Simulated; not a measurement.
# Structural relaxation of amorphous SnO2 (72 atoms), part 2 of 2

How does amorphous SnO2 (72 atoms) relax, and what do bonds, charges and levels look like afterwards?

Kohn-Sham DFT, r2SCAN, PAW (set soft_2), plane waves.

The cell: 24 Sn and 48 O. The quench rate of 50 K/ps is orders of magnitude faster than experiment. The network of bonds at the start is that of the classical potential that made the cell. Sampling is at Γ alone, for a cell whose shortest periodic width is 10 Å.

So far. Step 3 (Relaxation): The relaxation changed the energy by -30.8 meV/atom, and atoms moved by 0.21 Å r.m.s., 0.83 Å at most.

## Step 4: Structure statistics after relaxation

Bonds before and after, by the cutoffs listed below:

| pair | bonds before | bonds after | mean before (Å) | mean after (Å) | spread before (Å) | spread after (Å) |
| --- | --- | --- | --- | --- | --- | --- |
| O-Sn | 136 | 137 | 2.072 | 2.083 | 0.125 | 0.098 |

Density 6.28 g/cm³, 13.28 Å³ an atom.

Pair distribution functions g(r), in bins of 0.2 Å:

| r (Å) | total | O-O | O-Sn | Sn-Sn |
| --- | --- | --- | --- | --- |
| 1.90 | 0.84 | 0.00 | 1.89 | 0.00 |
| 2.10 | 3.53 | 0.00 | 7.97 | 0.00 |
| 2.30 | 0.23 | 0.00 | 0.51 | 0.00 |
| 2.50 | 0.44 | 0.82 | 0.17 | 0.00 |
| 2.70 | 0.94 | 2.07 | 0.05 | 0.00 |
| 2.90 | 1.15 | 2.59 | 0.00 | 0.00 |
| 3.10 | 1.27 | 2.18 | 0.41 | 1.08 |
| 3.30 | 1.10 | 1.47 | 0.24 | 3.03 |
| 3.50 | 0.81 | 0.58 | 0.89 | 1.48 |
| 3.70 | 0.96 | 0.46 | 1.06 | 2.58 |
| 3.90 | 0.95 | 0.56 | 1.14 | 1.75 |
| 4.10 | 1.01 | 0.98 | 1.16 | 0.55 |
| 4.30 | 0.90 | 0.60 | 1.34 | 0.36 |
| 4.50 | 0.98 | 0.67 | 1.38 | 0.66 |
| 4.70 | 1.06 | 0.76 | 1.44 | 0.77 |

Bonds by pair of elements; cutoffs follow the first minimum of g(r), held within bounds set by covalent radii, and pairs that aren't listed don't count as bonded:

| pair A-B | cutoff (Å) | bonds | mean length (Å) | spread (Å) | shortest (Å) | B about A | A about B |
| --- | --- | --- | --- | --- | --- | --- | --- |
| O-Sn | 2.62 | 137 | 2.08 | 0.098 | 1.92 | 2.85 | 5.71 |

How many atoms have how many bonded neighbours:

| element | mean | 2 | 3 | 4 | 5 | 6 |
| --- | --- | --- | --- | --- | --- | --- |
| O | 2.85 | 8 | 39 | 1 | 0 | 0 |
| Sn | 5.71 | 0 | 0 | 0 | 7 | 17 |

Bond angles, per cent of each kind in bins of 5°:

| angle (°) | O-Sn-O | Sn-O-Sn |
| --- | --- | --- |
| 65–70 | 1.2 | 0.0 |
| 70–75 | 5.2 | 0.0 |
| 75–80 | 13.8 | 0.0 |
| 80–85 | 8.3 | 0.8 |
| 85–90 | 9.8 | 0.0 |
| 90–95 | 14.2 | 3.0 |
| 95–100 | 7.7 | 13.0 |
| 100–105 | 8.9 | 19.1 |
| 105–110 | 3.7 | 9.2 |
| 110–115 | 3.7 | 3.0 |
| 115–120 | 0.6 | 6.9 |
| 120–125 | 1.5 | 9.2 |
| 125–130 | 0.9 | 12.2 |
| 130–135 | 0.6 | 6.9 |
| 135–140 | 1.2 | 5.3 |
| 140–145 | 1.8 | 3.8 |
| 145–150 | 0.9 | 0.8 |
| 150–155 | 2.5 | 4.6 |
| 155–160 | 3.4 | 1.5 |
| 160–165 | 2.8 | 0.8 |
| 165–170 | 3.4 | 0.0 |
| 170–175 | 2.8 | 0.0 |
| 175–180 | 0.9 | 0.0 |

Bond angles (no mean is given where the spread exceeds 20°):

| angle | count | mean (°) | spread (°) |
| --- | --- | --- | --- |
| O-Sn-O | 325 | - | - |
| Sn-O-Sn | 131 | 117 | 17.6 |

Bond length by coordination (bonds to H left out):

| element | coordination | atoms | mean bond length (Å) |
| --- | --- | --- | --- |
| O | 2 | 8 | 1.98 |
| O | 3 | 39 | 2.09 |
| O | 4 | 1 | 2.20 |
| Sn | 5 | 7 | 2.04 |
| Sn | 6 | 17 | 2.10 |

Rings of the network by King's shortest-path rule, up to 12 atoms, one path for each pair of neighbours; H, halogens, alkali and alkaline-earth atoms are left out, and the last column divides by all other atoms, bonded or not:

| ring size (atoms) | rings | per network atom |
| --- | --- | --- |
| 4 | 31 | 0.431 |
| 6 | 67 | 0.931 |
| 8 | 78 | 1.08 |
| 10 | 30 | 0.417 |
| 12 | 1 | 0.014 |

For some of the pairs, g(r) has its first main peak near 2.9 Å (O-O) and 2.1 Å (O-Sn). By these cutoffs 81 % of O atoms have 3 and 71 % of Sn atoms have 6 bonded neighbours. Bonds at O atoms with 2 neighbours average 1.98 Å, against 2.09 Å at those with 3. Rings of 8 atoms are the most common (38 % of those counted); sizes run from 4 to 12, where the search stops.

## Step 5: Single point at the relaxed geometry

One more single point at the end of the walk gives the fuller output and checks the residual forces.

The input, input.yaml:

```yaml
crystal:
  lattice:
    - [9.85089, 0.0, 0.0]
    - [0.0, 9.85089, 0.0]
    - [0.0, 0.0, 9.85089]
  atoms:
    - { symbol: Sn, position: [0.72449, 0.67221, 0.33184] }
    - { symbol: Sn, position: [0.04866, 0.21571, 0.4201] }
    - { symbol: Sn, position: [0.50114, 0.20038, 0.09053] }
    - { symbol: Sn, position: [0.77126, 0.46392, 0.57685] }
    [... 62 atom lines left out ...]
    - { symbol: O, position: [0.01866, 0.08141, 0.57544] }
    - { symbol: O, position: [0.80281, 0.56934, 0.16372] }
    - { symbol: O, position: [0.62739, 0.78062, 0.47954] }
    - { symbol: O, position: [0.89831, 0.30595, 0.52785] }
    - { symbol: O, position: [0.40873, 0.74605, 0.99067] }
    - { symbol: O, position: [0.19144, 0.36227, 0.37208] }
kpoints:
  mp_grid: { grid: [1, 1, 1] }
hamiltonian:
  xc: r2scan
scf:
  occupations: { method: fermi_dirac, width: 0.025 }
output:
  forces: true
  stress: true
  populations: true
  dos:
    method: { smearing: { sigma: 0.15 } }
    de: 0.1
    projected: { site_lists: { O: [O], Sn: [Sn] } }
  eigenvalues: true
  write_density: true
  write_potential: true
  volumetric_format: npy
  elf: true
```

Command:

```console
dft run input.yaml --threads 4 --pin off --max-ram 8192MiB --backend cpu --events-out ev --progress --plain --runs-dir out
```

Numbers of over 12 decimals in the logs are rounded to 6 here.

Output:

```text
[...]
Crystal: 72 atoms, lattice volume = 955.931 Å³
Basis set: ecut = 500 eV, 24207 PW (Γ), exchange–correlation on 288×288×288 points (64 copies of the dense FFT grid, shifted against one another)
Bands: 384, of which v1, the nominal top of the filled ones, is band 312 counted from 1 (311 counted from 0)
Symmetry: 1 space group operations
[...]
k-points: 1
[...]
SCF iter   1: F=—  HF=-172207.627678 eV  |F-HF|=—  |Δ(HF+E_count)|=         —  Δρ=1.15e-2  dr2=1.14e0  dr2_τ=3.20e0  ethr=1.77e-3  ⟨swp⟩=5.0  Hψ=1414  notcnv=0  defer=43
[...]
SCF iter  10: F=-172208.725980 eV  HF=-172208.725980 eV  |F-HF|=7.80e-9  |Δ(HF+E_count)|=   1.89e-8  Δρ=1.78e-6  dr2=3.52e-8  dr2_τ=3.18e-9  ethr=1.60e-11  ⟨swp⟩=18.0  Hψ=3132  notcnv=0
SCF 1 converged in 10 iterations: F = -172208.725980 eV  dr2 = 3.52e-8
[...]
SCF converged after 10 iterations
Free energy (F): -172208.725980 eV
[...]
Internal energy: -172208.725980 eV  (E = F + TS)
E sigma→0 (E₀):  -172208.725980 eV
Fermi energy:    8.239003 eV
[...]
--- Forces (eV/Å), atoms counted from 1 ---
  atom   1  Sn     0.00372959    -0.01413867     0.00051468
  atom   2  Sn    -0.04399806     0.00144053     0.03383135
  atom   3  Sn     0.01338723    -0.01166238    -0.02201189
  atom   4  Sn    -0.00261380    -0.00242647    -0.01840993
  atom   5  Sn    -0.01584967     0.01037744     0.00933069
  atom   6  Sn     0.00492387    -0.00375576    -0.00242425
  atom   7  Sn    -0.01563488    -0.02920801     0.00733493
  atom   8  Sn    -0.01919798     0.00938898    -0.00575425
  atom   9  Sn    -0.01777007    -0.02136547    -0.02957316
  atom  10  Sn     0.01453296    -0.01402001    -0.00515434
  atom  11  Sn    -0.01429526    -0.01621948    -0.03107119
  atom  12  Sn    -0.00488557     0.00342219     0.00666325
  atom  13  Sn     0.00421658    -0.00101735    -0.00436409
  atom  14  Sn    -0.01051218     0.00265521     0.00498404
[...]
atom  71  O     -0.01345759    -0.00208107    -0.00472353
  atom  72  O     -0.00669068    -0.00238678     0.01441214
  max |Σ_I F_I| component: 7.01e-5 eV/Å
--- Stress (GPa, compression-positive) ---
       -1.982860       0.766911       1.316913
        0.766910      -1.570317      -1.512318
        1.316914      -1.512318      -1.303378
  P = ⅓ Tr σ = -1.6189 GPa (-16.189 kbar)
--- Band table (eV) ---
[...]
--- Löwdin populations: 72 sites ---
  site symbol       q [e]
     0     Sn     12.1687
     1     Sn     12.1794
     2     Sn     12.1835
[...]
71      O      6.7960
  spilling = 0.005535 (of n_electrons = 624.000000)
```

The job ended after 33 s (4 threads of Arm Neoverse V2, shared host; peak memory 2.5 GiB).

The run gave:

- free energy: -172208.7260 eV
- free energy per atom: -2391.7879 eV/atom
- SCF cycles: 10
- pressure: -1.619 GPa
- r.m.s. force component: 0.01187 eV/Å
- longest force: 0.05552 eV/Å
- Fermi energy: 8.239 eV
- gap (highest filled to lowest empty level): 1.004 eV
- spilling of the projection: 0.005535

Löwdin charges by element and coordination (they lack the spilled electrons, 0.048 e an atom on average):

| element | coordination | atoms | mean charge (e) | spread | least | most |
| --- | --- | --- | --- | --- | --- | --- |
| O | all | 48 | -0.835 | 0.016 | -0.867 | -0.794 |
| O | 2 | 8 | -0.838 | 0.0137 | -0.867 | -0.823 |
| O | 3 | 39 | -0.834 | 0.016 | -0.860 | -0.794 |
| O | 4 | 1 | -0.861 | 0 | -0.861 | -0.861 |
| Sn | all | 24 | 1.81 | 0.0179 | 1.77 | 1.85 |
| Sn | 5 | 7 | 1.82 | 0.0124 | 1.80 | 1.84 |
| Sn | 6 | 17 | 1.81 | 0.0196 | 1.77 | 1.85 |

Density of states as counts of states in windows of 1 eV (from the Fermi level), total and the larger projections:

| from (eV) | to (eV) | total | O p | Sn p | Sn s |
| --- | --- | --- | --- | --- | --- |
| -14 | -9 | 0.0 | 0.0 | 0.0 | 0.0 |
| -9 | -8 | 10.2 | 6.0 | 0.3 | 3.6 |
| -8 | -7 | 17.9 | 10.6 | 0.7 | 5.7 |
| -7 | -6 | 15.7 | 9.8 | 1.0 | 3.8 |
| -6 | -5 | 25.2 | 18.5 | 4.6 | 1.1 |
| -5 | -4 | 38.8 | 30.4 | 6.1 | 0.7 |
| -4 | -3 | 40.7 | 34.4 | 4.3 | 0.4 |
| -3 | -2 | 54.4 | 50.1 | 2.1 | 0.3 |
| -2 | -1 | 65.3 | 62.8 | 0.8 | 0.2 |
| -1 | 0 | 19.6 | 18.9 | 0.2 | 0.1 |
| 0 | 1 | 2.0 | 0.3 | 0.1 | 1.2 |
| 1 | 2 | 0.0 | 0.0 | 0.0 | 0.0 |
| 2 | 3 | 2.5 | 0.8 | 0.5 | 0.9 |
| 3 | 4 | 12.8 | 4.2 | 1.6 | 5.3 |
| 4 | 5 | 15.5 | 5.0 | 1.8 | 6.9 |

Between -23 and -14 eV lie 336 more states.

The levels nearest the highest filled one (over half full), pooled over k-points and spins:

| level less the highest filled one (eV) | occupation |
| --- | --- |
| -0.336 | 2 |
| -0.277 | 2 |
| -0.239 | 2 |
| -0.0588 | 2 |
| -0.0121 | 2 |
| 0 | 2 |
| 1.00 | 0 |
| 3.28 | 0 |
| 3.53 | 0 |
| 3.74 | 0 |
| 3.96 | 0 |
| 4.12 | 0 |

Mean Löwdin charges: O -0.84, Sn +1.81 e (they miss 0.55 % of the electrons, so they add up to more than the cell's charge). The largest share in the top eV of filled states is O p (98 % of the projected weight), and in the lowest eV of empty states Sn s (58 % of the projected weight).

A closer look about O34, which has 2 bonded neighbours where the commonest count for O is 3: 8 atoms, nearest first, numbered in the order of the input, with positions taken from that point.

| atom | x | y | z | distance (Å) | bonds | Löwdin charge (e) |
| --- | --- | --- | --- | --- | --- | --- |
| O34 | 0.00 | 0.00 | 0.00 | 0.00 | 2 | -0.84 |
| Sn14 | 0.79 | -1.66 | -0.74 | 1.98 | 6 | 1.80 |
| Sn21 | -1.06 | 0.72 | 1.56 | 2.02 | 6 | 1.80 |
| O31 | -0.58 | -1.11 | 2.45 | 2.75 | 3 | -0.83 |
| O57 | -0.35 | 2.55 | 0.96 | 2.75 | 3 | -0.82 |
| O42 | -2.34 | 1.42 | -0.39 | 2.76 | 3 | -0.83 |
| O67 | 1.04 | 2.19 | -1.40 | 2.80 | 3 | -0.83 |
| O54 | 1.91 | -1.94 | 1.07 | 2.93 | 3 | -0.83 |

The column of bonds counts only the pairs O-Sn within 2.62 Å; other neighbours, such as metal atoms beside each other in a compound, aren't counted, and periodic images can show an atom twice.

## Step 6: Outcome

* energy change in the relaxation: -30.76 meV/atom
* r.m.s. displacement: 0.2147 Å
* largest displacement: 0.8306 Å
* free energy per atom: -2391.7879 eV/atom
* pressure: -1.619 GPa
* r.m.s. force component: 0.01187 eV/Å
* gap (highest filled to lowest empty level): 1.004 eV
* wall time of the 3 DFT runs: 4.5 min

In words: Relaxation lowers the energy by 30.8 meV/atom and moves atoms by 0.21 Å r.m.s.; the r.m.s. force component goes from 0.48 to 0.012 eV/Å. By the final cutoffs 2 of 136 bonded pairs parted and 3 joined. From the first step to the last the energy fell by 2.215 eV, and the largest move was 0.83 Å (O43). The O-Sn bonds go from 2.072 Å (spread 0.125) to 2.083 Å (spread 0.098), and their number from 136 to 137. By these cutoffs 81 % of O atoms have 3 and 71 % of Sn atoms have 6 bonded neighbours. The highest filled and lowest empty levels differ by 1.00 eV (at Γ alone); a semilocal functional tends to put such gaps too low. In a disordered cell it changes from sample to sample, and tail or defect levels can set it.

**Limits.** The starting topology of bonds comes from the classical model; in DFT 2 of its 136 bonded pairs passed out of the cutoffs and 3 came within them. The pressure of -1.6 GPa says that the cell would shrink at this level of theory.

[Logs are printed without paths, hosts, clocks, repeated set-up lines and the standing remarks that a program may print on its own settings, such as how far it seeks lower states.]

[Hosts, paths, dates, database ids (printed as entryN), source tags and the programs' standing remarks are cut or masked in the printed files.]
